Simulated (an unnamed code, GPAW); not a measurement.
# The basis that the transmission of a Zr chain with one Ti atom in line needs

Wanted: the zero-bias transmission of a Zr chain with one Ti atom in line on a ladder of levels, with run times.

Method: unnamed-code plane waves; Landauer transmission by layers, zero bias, in the first sound run; inputs show where later runs differ, in GPAW 26.7.0 and the unnamed code.

Most raw output is cut from this account.

### 1. Starting point

The cell holds 13 atoms: 12 Zr and 1 Ti. Its edges and angles: a = 9.000 Å, b = 9.000 Å, c = 33.462 Å, α = 90.0°, β = 90.0°, γ = 90.0°. Regions: left lead, 6 atoms (6 Zr); channel, 1 atom (1 Ti); right lead, 6 atoms (6 Zr). Vacuum lies along a and b. The structure is stacked along c, and the current runs across the ab planes.

### 2. Plane-wave reference (PBE)

A plane-wave run comes first: its basis does not favour the atoms, so it serves as the reference for the orbital bases.

File input.yaml:

```yaml
crystal:
  lattice:
    - [9.0, 0.0, 0.0]
    - [0.0, 9.0, 0.0]
    - [0.0, 0.0, 33.4622]
  atoms:
    - { symbol: Zr, position: [0.5, 0.5, 0.0388498066] }
    - { symbol: Zr, position: [0.5, 0.5, 0.1165494199] }
    - { symbol: Zr, position: [0.5, 0.5, 0.1942490332] }
    - { symbol: Zr, position: [0.5, 0.5, 0.2719486465] }
    - { symbol: Zr, position: [0.5, 0.5, 0.3496482598] }
    - { symbol: Zr, position: [0.5, 0.5, 0.4273478731] }
    - { symbol: Ti, position: [0.5, 0.5, 0.5] }
    - { symbol: Zr, position: [0.5, 0.5, 0.5726521269] }
    - { symbol: Zr, position: [0.5, 0.5, 0.6503517402] }
    - { symbol: Zr, position: [0.5, 0.5, 0.7280513535] }
    - { symbol: Zr, position: [0.5, 0.5, 0.8057509668] }
    - { symbol: Zr, position: [0.5, 0.5, 0.8834505801] }
    - { symbol: Zr, position: [0.5, 0.5, 0.9611501934] }
kpoints:
  mp_grid: { grid: [1, 1, 3] }
hamiltonian:
  xc: pbe
scf:
  occupations: { method: fermi_dirac, width: 0.1 }
output:
  transmission:
    leads: [[0, 1]]
    e_range: [-2, 2]
    de: 0.05
    kmesh: [1, 1]
    reduced_basis: true
  write_potential: true
  write_density: true
  volumetric_format: npy
```

The run is started by

```sh
$ dft run input.yaml --threads 2 --pin off --max-ram 4096MiB --backend cpu --events-out ev --progress --plain --runs-dir out
```

Elapsed: 35 min, on 2 threads of Arm Neoverse V2, shared host; peak memory 3.4 GiB; 64 min of CPU time.

Numbers from this step:

```yaml
free_energy: -52657.4571 eV
smearing_term_ts: 1.470 eV
symmetry_operations: 16
lead_level: 0 eV from the Fermi level
transmission_at_the_fermi_level_one_spin: 4.927
open_channels_of_the_lead_at_the_fermi_level_one_spin: 5
step_of_the_potential_along_the_lead: 3.7 meV
offset_of_the_lead: 0 Å
```

One spin. Transmission, zone mean against energy, zero at the Fermi level:

| energy (eV) | transmission, zone mean |
| --- | --- |
| -2.00 | 0.999 |
| -1.90 | 0.999 |
| -1.80 | 0.999 |
| -1.70 | 0.999 |
| -1.55 | 1.000 |
| -1.45 | 2.72 |
| -1.35 | 2.86 |
| -1.25 | 2.88 |
| -1.15 | 2.91 |
| -1.05 | 2.92 |
| -0.90 | 3.93 |
| -0.80 | 3.93 |
| -0.70 | 3.93 |
| -0.60 | 3.93 |
| -0.50 | 3.93 |
| -0.40 | 3.94 |
| -0.25 | 3.94 |
| -0.15 | 3.94 |
| -0.05 | 3.94 |
| 0.00 | 4.93 |
| 0.05 | 5.89 |
| 0.10 | 5.91 |
| 0.15 | 5.90 |
| 0.25 | 5.88 |
| 0.40 | 5.84 |
| 0.50 | 5.79 |
| 0.60 | 5.73 |
| 0.70 | 5.66 |
| 0.80 | 5.60 |
| 0.90 | 5.53 |
| 1.05 | 5.32 |
| 1.15 | 4.91 |
| 1.25 | 3.96 |
| 1.35 | 3.87 |
| 1.45 | 3.85 |
| 1.55 | 3.82 |
| 1.70 | 3.72 |
| 1.80 | 3.52 |
| 1.90 | 2.96 |
| 2.00 | 1.98 |

One spin. The open channels, zone mean by energy, zero at the Fermi level:

| energy (eV) | open channels, zone mean |
| --- | --- |
| -2.00 | 1 |
| -1.90 | 1 |
| -1.80 | 1 |
| -1.70 | 1 |
| -1.55 | 1 |
| -1.45 | 3 |
| -1.35 | 3 |
| -1.25 | 3 |
| -1.15 | 3 |
| -1.05 | 3 |
| -0.90 | 4 |
| -0.80 | 4 |
| -0.70 | 4 |
| -0.60 | 4 |
| -0.50 | 4 |
| -0.40 | 4 |
| -0.25 | 4 |
| -0.15 | 4 |
| -0.05 | 4 |
| 0.00 | 5 |
| 0.05 | 6 |
| 0.15 | 6 |
| 0.25 | 6 |
| 0.40 | 6 |
| 0.50 | 6 |
| 0.60 | 6 |
| 0.70 | 6 |
| 0.80 | 6 |
| 0.90 | 6 |
| 1.05 | 6 |
| 1.15 | 6 |
| 1.25 | 6 |
| 1.35 | 4 |
| 1.45 | 4 |
| 1.55 | 4 |
| 1.70 | 4 |
| 1.80 | 4 |
| 1.90 | 4 |
| 2.00 | 2 |

Crystal 0, spin -, k parallel (0, 0); distinct values, listed up to 1.5 1/Å. Im kz of the slowest decaying states against energy, zero at the Fermi level:

| energy (eV) | decay 1 (Å⁻¹) | decay 2 (Å⁻¹) | decay 3 (Å⁻¹) | decay 4 (Å⁻¹) |
| --- | --- | --- | --- | --- |
| -2.000 | 0.299 | 0.469 | 0.836 | 0.847 |
| -1.800 | 0.229 | 0.412 | 0.796 | 0.807 |
| -1.600 | 0.123 | 0.348 | 0.753 | 0.765 |
| -1.400 | 0.273 | 0.708 | 0.719 | 0.975 |
| -1.200 | 0.178 | 0.658 | 0.670 | 0.946 |
| -1.000 | 0.603 | 0.616 | 0.916 | 1.05 |
| -0.800 | 0.542 | 0.555 | 0.884 | 1.02 |
| -0.600 | 0.471 | 0.486 | 0.852 | 0.995 |
| -0.400 | 0.384 | 0.402 | 0.817 | 0.968 |
| -0.200 | 0.269 | 0.292 | 0.781 | 0.940 |
| 0.000 | 0.0821 | 0.742 | 0.912 | 1.06 |
| 0.200 | 0.700 | 0.882 | 1.03 | 1.16 |
| 0.400 | 0.655 | 0.851 | 1.00 | 1.13 |
| 0.600 | 0.603 | 0.819 | 0.975 | 1.11 |
| 0.800 | 0.543 | 0.785 | 0.946 | 1.08 |
| 1.000 | 0.468 | 0.751 | 0.916 | 1.06 |
| 1.200 | 0.343 | 0.714 | 0.885 | 1.03 |
| 1.400 | 0.257 | 0.675 | 0.853 | 1.01 |
| 1.600 | 0.294 | 0.634 | 0.819 | 0.983 |
| 1.800 | 0.309 | 0.591 | 0.784 | 0.956 |
| 2.000 | 0.108 | 0.116 | 0.315 | 0.543 |

Crystal 0, spin -, k parallel (0, 0). The Re kz of states that move upwards by energy, zero at the Fermi level:

| energy (eV) | channel 1 (Å⁻¹) | channel 2 (Å⁻¹) | channel 3 (Å⁻¹) | channel 4 (Å⁻¹) | channel 5 (Å⁻¹) | channel 6 (Å⁻¹) |
| --- | --- | --- | --- | --- | --- | --- |
| -2.00 | 0.229 | - | - | - | - | - |
| -1.85 | 0.263 | - | - | - | - | - |
| -1.70 | 0.296 | - | - | - | - | - |
| -1.50 | -1.15 | -1.15 | 0.338 | - | - | - |
| -1.35 | -1.03 | -1.03 | 0.370 | - | - | - |
| -1.20 | -0.959 | -0.959 | 0.402 | - | - | - |
| -1.05 | -0.904 | -0.904 | 0.434 | - | - | - |
| -0.90 | -0.857 | -0.857 | 0.160 | 0.467 | - | - |
| -0.70 | -0.801 | -0.801 | 0.243 | 0.511 | - | - |
| -0.55 | -0.762 | -0.762 | 0.286 | 0.545 | - | - |
| -0.40 | -0.726 | -0.726 | 0.321 | 0.578 | - | - |
| -0.25 | -0.690 | -0.690 | 0.351 | 0.611 | - | - |
| -0.10 | -0.656 | -0.656 | 0.378 | 0.643 | - | - |
| 0.00 | -0.633 | -0.633 | 0.0772 | 0.394 | 0.664 | - |
| 0.10 | -0.610 | -0.610 | 0.183 | 0.215 | 0.409 | 0.684 |
| 0.25 | -0.576 | -0.576 | 0.309 | 0.328 | 0.431 | 0.715 |
| 0.40 | -0.541 | -0.541 | 0.400 | 0.414 | 0.451 | 0.745 |
| 0.55 | -0.504 | -0.504 | 0.470 | 0.476 | 0.487 | 0.775 |
| 0.70 | -0.464 | -0.464 | 0.488 | 0.544 | 0.554 | 0.803 |
| 0.90 | -0.402 | -0.402 | 0.511 | 0.627 | 0.636 | 0.841 |
| 1.05 | -0.340 | -0.340 | 0.528 | 0.687 | 0.695 | 0.869 |
| 1.20 | -0.230 | -0.230 | 0.545 | 0.747 | 0.754 | 0.897 |
| 1.35 | 0.561 | 0.807 | 0.813 | 0.925 | - | - |
| 1.50 | 0.577 | 0.870 | 0.876 | 0.953 | - | - |
| 1.70 | 0.598 | 0.965 | 0.971 | 0.990 | - | - |
| 1.85 | 0.614 | 1.02 | 1.06 | 1.07 | - | - |
| 2.00 | 0.629 | 1.05 | - | - | - | - |

The electrostatic potential energy of an electron (with the applied field's), less the Fermi level, planar mean oscillates, so the rows of the table below give means over windows of 2.68 Å about each position, cut where the curve ends. Its maxima inside the range that stand out by 2 % of the span (Å: eV): 2.5: 3.13, 5.2: 3.14, 7.7: 3.13, 10.4: 3.14, 12.9: 3.12, 15.6: 3.13, 17.8: 3.13, 20.5: 3.12, 23.1: 3.14, 25.7: 3.13, 28.3: 3.14, 30.9: 3.13. Its minima: 1.3: 0.850, 3.9: 0.847, 6.5: 0.853, 9.1: 0.844, 11.7: 0.854, 14.3: 0.828, 16.8: 1.87, 19.2: 0.828, 21.7: 0.854, 24.4: 0.844, 26.9: 0.853, 29.6: 0.847, 32.1: 0.850.

The electrostatic potential energy of an electron (with the applied field's), less the Fermi level, planar mean by z; means over each step:

z (Å), electrostatic potential energy of an electron (with the applied field's), less the Fermi level, planar mean (eV) and a bar from the least value:
```
     1.34       2.12 ######
     4.02       2.12 #####
     6.70       2.12 #####
     9.38       2.12 #####
    12.06       2.11 #####
    14.74       2.10 ###
    17.42       2.41 ##############################
    20.10       2.06 
    22.78       2.06 #
    25.46       2.06 
    28.14       2.06 
    30.82       2.06
```

The valence density, planar mean oscillates, so the rows of the table below give means over windows of 2.53 Å about each position, cut where the curve ends. Its maxima inside the range that stand out by 2 % of the span (Å: e/Å³): 1.3: 0.0999, 3.9: 0.0999, 6.5: 0.1000, 9.1: 0.0999, 11.7: 0.100, 14.3: 0.0997, 16.8: 0.131, 19.2: 0.0997, 21.7: 0.100, 24.4: 0.0999, 26.9: 0.1000, 29.6: 0.0999, 32.1: 0.0999. Its minima: 2.5: 0.0224, 5.2: 0.0222, 7.7: 0.0223, 10.4: 0.0222, 12.9: 0.0223, 15.6: 0.0217, 17.8: 0.0217, 20.5: 0.0223, 23.1: 0.0222, 25.7: 0.0223, 28.3: 0.0222, 30.9: 0.0224.

Valence density, planar mean against z; means over each step:

z (Å), valence density, planar mean (e/Å³) and a bar from the least value:
```
     1.26      0.058 ####
     3.79      0.058 ####
     6.33      0.058 ####
     8.86      0.058 ###
    11.39      0.058 ###
    13.92      0.058 ##
    16.45      0.061 ##############################
    18.98      0.058 ###
    21.51      0.058 ###
    24.04      0.058 ###
    26.57      0.058 ##
    29.10      0.058 #
    31.63      0.057
```

T at the Fermi level is 4.93 of 5 open channels a spin.

### 3. GPAW, dzp

Localised orbitals split the wire into layers that couple to their neighbours alone, which is what the Green's function method needs; double zeta with polarisation is the usual level for numbers.

This step: GPAW LCAO, PAW setups; Landauer transmission from Green's functions with principal layers (ASE), zero bias (GPAW 26.7.0).

File run.py:

```python
import json
import numpy as np
from ase import Atoms
from ase.transport.calculators import TransportCalculator
from gpaw import GPAW, FermiDirac
from gpaw.lcao.tools import get_lcao_hamiltonian
from scipy.linalg import eigh

# The junction with lead layers at both ends, along the third cell vector
device = Atoms(
    ['Zr', 'Zr', 'Zr', 'Zr', 'Zr', 'Zr', 'Ti', 'Zr', 'Zr', 'Zr', 'Zr', 'Zr', 'Zr'],
    positions=[
        [4.50000, 4.50000, 1.30000],
        [4.50000, 4.50000, 3.90000],
        [4.50000, 4.50000, 6.50000],
        [4.50000, 4.50000, 9.10000],
        [4.50000, 4.50000, 11.70000],
        [4.50000, 4.50000, 14.30000],
        [4.50000, 4.50000, 16.73110],
        [4.50000, 4.50000, 19.16220],
        [4.50000, 4.50000, 21.76220],
        [4.50000, 4.50000, 24.36220],
        [4.50000, 4.50000, 26.96220],
        [4.50000, 4.50000, 29.56220],
        [4.50000, 4.50000, 32.16220]],
    cell=[[9.0, 0.0, 0.0], [0.0, 9.0, 0.0], [0.0, 0.0, 33.4622]],
    pbc=True)

# One principal layer of the lead: the first 4 atoms of the device
lead = Atoms(
    ['Zr', 'Zr', 'Zr', 'Zr'],
    positions=[
        [4.50000, 4.50000, 1.30000],
        [4.50000, 4.50000, 3.90000],
        [4.50000, 4.50000, 6.50000],
        [4.50000, 4.50000, 9.10000]],
    cell=[[9.0, 0.0, 0.0], [0.0, 9.0, 0.0], [0.0, 0.0, 10.4]],
    pbc=True)

settings = dict(mode='lcao', basis='dzp', xc='PBE', h=0.2,
                occupations=FermiDirac(0.1), maxiter=250,
                mixer=dict(beta=0.1, nmaxold=8, weight=100.0),
                convergence=dict(density=0.0001))
energies = np.arange(-2, 2 + 1e-9, 0.05)
eta = 0.0001
n1, n2 = 1, 1
# k and -k transmit alike, so half of the mesh across the current serves
mesh = [(i, j) for i in range(n1) for j in range(n2) if (i, j) <= (-i % n1, -j % n2)]
weights = np.array([1 if (i, j) == (-i % n1, -j % n2) else 2 for i, j in mesh]) / (n1 * n2)

# [... helper functions left out ...]
fermi_lead = ground_state(lead, (1, 1, 11), 'lead.txt')
fermi_device = ground_state(device, (1, 1, 3), 'device.txt')
# [... loop over the mesh left out, but for ...]
        # Shift the lead onto the potential of the device's first layer
        shift = ((H[:, 0, 0] - H0[:, 0, 0]) / S0[0, 0]).real.mean()
# [...]
kT = 8.617333e-5 * 500
bias = [0.1, 0.2, 0.5, 1.0, 1.5, 2.0]
# [... integrals and printing left out ...]
```

The run is started by

```sh
$ OMP_NUM_THREADS=1 OPENBLAS_NUM_THREADS=2 python run.py
```

Numbers from this step:

```
conductance                                    : 4.596 G₀
largest coupling past the next principal layer : 1.05e-5 eV
largest misfit of the first principal layer    : 0.01592 eV
shift that aligns the lead                     : -0.002677 eV
basis functions of the junction                : 377
basis functions of a principal layer           : 116
transmission at the Fermi level (one spin)     : 3.905
```

One spin. Transmission, zone mean against energy, zero at the Fermi level:

energy (eV), transmission, zone mean and a bar from the least value:
```
    -2.00       1.00 
    -1.85       1.00 
    -1.70       1.00 
    -1.60       1.00 
    -1.45       2.82 ###########
    -1.30       2.88 ############
    -1.15       2.91 ############
    -1.05       2.92 ############
    -0.90       3.91 ##################
    -0.75       3.91 ##################
    -0.60       3.91 ##################
    -0.50       3.91 ##################
    -0.35       3.92 ##################
    -0.20       3.92 ##################
    -0.05       3.91 ##################
     0.00       3.90 ##################
     0.05       5.84 ##############################
     0.10       5.87 ##############################
     0.20       5.86 ##############################
     0.35       5.81 ##############################
     0.50       5.75 #############################
     0.60       5.67 #############################
     0.75       5.50 ############################
     0.90       5.24 ##########################
     1.05       4.46 #####################
     1.15       3.88 ##################
     1.30       3.88 ##################
     1.45       3.83 #################
     1.60       3.73 #################
     1.70       3.55 ################
     1.85       2.21 #######
     2.00       1.97 ######
```

Not self-consistent under bias; the bias window is split evenly. The current through one cell, from the zero-bias transmission by bias:

| bias (V) | current through one cell, from the zero-bias transmission (mA) |
| --- | --- |
| 0.100 | 0.0358 |
| 0.200 | 0.0724 |
| 0.500 | 0.185 |
| 1.000 | 0.373 |
| 1.500 | 0.558 |
| 2.000 | 0.733 |

Table of transmission of the three most open eigenchannels by energy, zero at the Fermi level:

| energy (eV) | channel 1 | channel 2 | channel 3 |
| --- | --- | --- | --- |
| -2.00 | 0.998 | 4.8e-8 | 1.1e-11 |
| -1.90 | 0.998 | 4.7e-8 | 1.0e-11 |
| -1.80 | 0.998 | 4.6e-8 | 8.2e-12 |
| -1.70 | 0.998 | 4.5e-8 | 0 |
| -1.55 | 0.998 | 0.574 | 0.574 |
| -1.45 | 0.998 | 0.913 | 0.913 |
| -1.35 | 0.998 | 0.935 | 0.935 |
| -1.25 | 0.998 | 0.946 | 0.946 |
| -1.15 | 0.998 | 0.954 | 0.954 |
| -1.05 | 0.998 | 0.959 | 0.959 |
| -0.90 | 0.998 | 0.994 | 0.962 |
| -0.80 | 0.998 | 0.995 | 0.961 |
| -0.70 | 0.998 | 0.995 | 0.960 |
| -0.60 | 0.997 | 0.996 | 0.960 |
| -0.50 | 0.997 | 0.996 | 0.961 |
| -0.40 | 0.997 | 0.996 | 0.962 |
| -0.25 | 0.998 | 0.996 | 0.962 |
| -0.15 | 0.998 | 0.996 | 0.961 |
| -0.05 | 0.998 | 0.996 | 0.958 |
| 0.00 | 0.998 | 0.996 | 0.955 |
| 0.05 | 0.999 | 0.996 | 0.973 |
| 0.15 | 0.999 | 0.996 | 0.993 |
| 0.25 | 0.999 | 0.996 | 0.994 |
| 0.40 | 0.999 | 0.996 | 0.991 |
| 0.50 | 0.999 | 0.996 | 0.985 |
| 0.60 | 0.999 | 0.996 | 0.968 |
| 0.70 | 0.999 | 0.997 | 0.945 |
| 0.80 | 0.999 | 0.997 | 0.927 |
| 0.90 | 0.999 | 0.997 | 0.923 |
| 1.05 | 0.999 | 0.996 | 0.937 |
| 1.15 | 0.999 | 0.996 | 0.946 |
| 1.25 | 0.999 | 0.995 | 0.949 |
| 1.35 | 0.999 | 0.994 | 0.941 |
| 1.45 | 0.999 | 0.992 | 0.923 |
| 1.55 | 0.999 | 0.990 | 0.896 |
| 1.70 | 0.999 | 0.986 | 0.787 |
| 1.80 | 0.999 | 0.982 | 0.524 |
| 1.90 | 0.999 | 0.977 | 2.9e-8 |
| 2.00 | 0.999 | 0.969 | 2.8e-8 |

At the Fermi level T is 3.90 against 4.93 in plane waves. Couplings past the next layer reach 1.1e-5 eV, small enough to drop; the matrix elements of the cell's first layer differ from the bulk lead's by up to 0.016 eV. That layer keeps its own values in the calculation, and only beyond it is the lead taken as perfect. The Fermi levels of lead and junction count from different zeros of potential, one for each periodic cell; with both set to zero, the small remaining shift is what aligns them. By hand: G = 4.596 × 77.48 μS = 356 μS, a resistance of 2.81 kΩ; at 0.1 V a linear junction would pass 35.6 μA, and the integral over the bias window gives 35.8 μA.

### 4. GPAW, szp: basis = "szp(dzp)"

The second zeta is dropped, the polarisation orbitals stay.

Edit run.py of step 3 so:

```diff
@@ -39,3 +39,3 @@
 
-settings = dict(mode='lcao', basis='dzp', xc='PBE', h=0.2,
+settings = dict(mode='lcao', basis='szp(dzp)', xc='PBE', h=0.2,
                 occupations=FermiDirac(0.1), maxiter=250,
```

This step gave:

```
conductance                                 : 4.278 G₀
largest misfit of the first principal layer : 0.02042 eV
shift that aligns the lead                  : -0.003689 eV
basis functions of the junction             : 208
basis functions of a principal layer        : 64
transmission at the Fermi level (one spin)  : 3.864
```

One spin. Transmission, zone mean against energy, zero at the Fermi level:

energy (eV), transmission, zone mean and a bar from the least value:
```
    -2.00       1.00 
    -1.85       1.00 
    -1.70       1.00 
    -1.60       1.00 
    -1.45       2.86 ############
    -1.30       2.88 ############
    -1.15       2.90 ############
    -1.05       4.80 ########################
    -0.90       3.90 ##################
    -0.75       3.89 ##################
    -0.60       3.89 ##################
    -0.50       3.89 ##################
    -0.35       3.89 ##################
    -0.20       3.89 ##################
    -0.05       3.87 ##################
     0.00       3.86 ##################
     0.05       4.42 #####################
     0.10       5.82 ##############################
     0.20       5.79 ##############################
     0.35       5.74 ##############################
     0.50       5.64 #############################
     0.60       5.52 ############################
     0.75       5.22 ##########################
     0.90       4.66 #######################
     1.05       3.94 ##################
     1.10       4.70 #######################
     1.15       3.88 ##################
     1.30       3.87 ##################
     1.45       3.80 #################
     1.60       3.67 #################
     1.70       3.34 ###############
     1.85       1.98 ######
     2.00       1.97 ######
```

Not self-consistent under bias; the bias window is split evenly. Current through one cell, from the zero-bias transmission against bias:

| bias (V) | current through one cell, from the zero-bias transmission (mA) |
| --- | --- |
| 0.100 | 0.0334 |
| 0.200 | 0.0680 |
| 0.500 | 0.178 |
| 1.000 | 0.364 |
| 1.500 | 0.545 |
| 2.000 | 0.712 |

Table of transmission of the three most open eigenchannels by energy, zero at the Fermi level:

| energy (eV) | channel 1 | channel 2 | channel 3 |
| --- | --- | --- | --- |
| -2.00 | 0.995 | 1.3e-7 | 0 |
| -1.85 | 0.996 | 1.3e-7 | 0 |
| -1.70 | 0.996 | 1.3e-7 | 5.5e-12 |
| -1.60 | 0.996 | 1.5e-7 | 1.5e-7 |
| -1.45 | 0.997 | 0.930 | 0.930 |
| -1.30 | 0.997 | 0.941 | 0.941 |
| -1.15 | 0.997 | 0.951 | 0.951 |
| -1.05 | 0.994 | 0.978 | 0.954 |
| -0.90 | 0.996 | 0.995 | 0.953 |
| -0.75 | 0.996 | 0.996 | 0.949 |
| -0.60 | 0.996 | 0.995 | 0.947 |
| -0.50 | 0.996 | 0.995 | 0.947 |
| -0.35 | 0.997 | 0.996 | 0.948 |
| -0.20 | 0.997 | 0.996 | 0.946 |
| -0.05 | 0.998 | 0.996 | 0.939 |
| 0.00 | 0.998 | 0.996 | 0.935 |
| 0.05 | 0.998 | 0.996 | 0.930 |
| 0.20 | 0.999 | 0.996 | 0.990 |
| 0.35 | 0.999 | 0.996 | 0.996 |
| 0.50 | 0.999 | 0.996 | 0.991 |
| 0.60 | 0.999 | 0.996 | 0.971 |
| 0.75 | 0.999 | 0.996 | 0.923 |
| 0.90 | 0.999 | 0.996 | 0.907 |
| 1.05 | 0.999 | 0.996 | 0.928 |
| 1.15 | 0.999 | 0.995 | 0.943 |
| 1.30 | 0.999 | 0.993 | 0.941 |
| 1.45 | 0.999 | 0.991 | 0.909 |
| 1.60 | 0.999 | 0.988 | 0.843 |
| 1.70 | 0.999 | 0.985 | 0.683 |
| 1.85 | 0.999 | 0.979 | 1.0e-7 |
| 2.00 | 0.999 | 0.969 | 1.0e-7 |

The conductance, 4.28 G₀, lies 6.9 % below that of the dzp run.

### 5. GPAW, sz: basis = "sz(dzp)"

One function for each valence shell of the setup, as for a first survey of a large system.

Edit run.py of step 4 so:

```diff
@@ -39,3 +39,3 @@
 
-settings = dict(mode='lcao', basis='szp(dzp)', xc='PBE', h=0.2,
+settings = dict(mode='lcao', basis='sz(dzp)', xc='PBE', h=0.2,
                 occupations=FermiDirac(0.1), maxiter=250,
```

Numbers from this step:

| Quantity | Value |
| --- | --- |
| conductance | 4.122 G₀ |
| largest misfit of the first principal layer | 0.02400 eV |
| shift that aligns the lead | -0.003017 eV |
| basis functions of the junction | 169 |
| basis functions of a principal layer | 52 |
| transmission at the Fermi level (one spin) | 3.834 |

The conductance, 4.12 G₀, lies 10 % below that of the dzp run.

[end of part 1 of 2]

[Logs are printed without paths, hosts, clocks, repeated set-up lines and the standing remarks that a program may print on its own settings, such as how far it seeks lower states.]

[Hosts, paths, dates, database ids (printed as entryN), source tags and the programs' standing remarks are cut or masked in the printed files.]
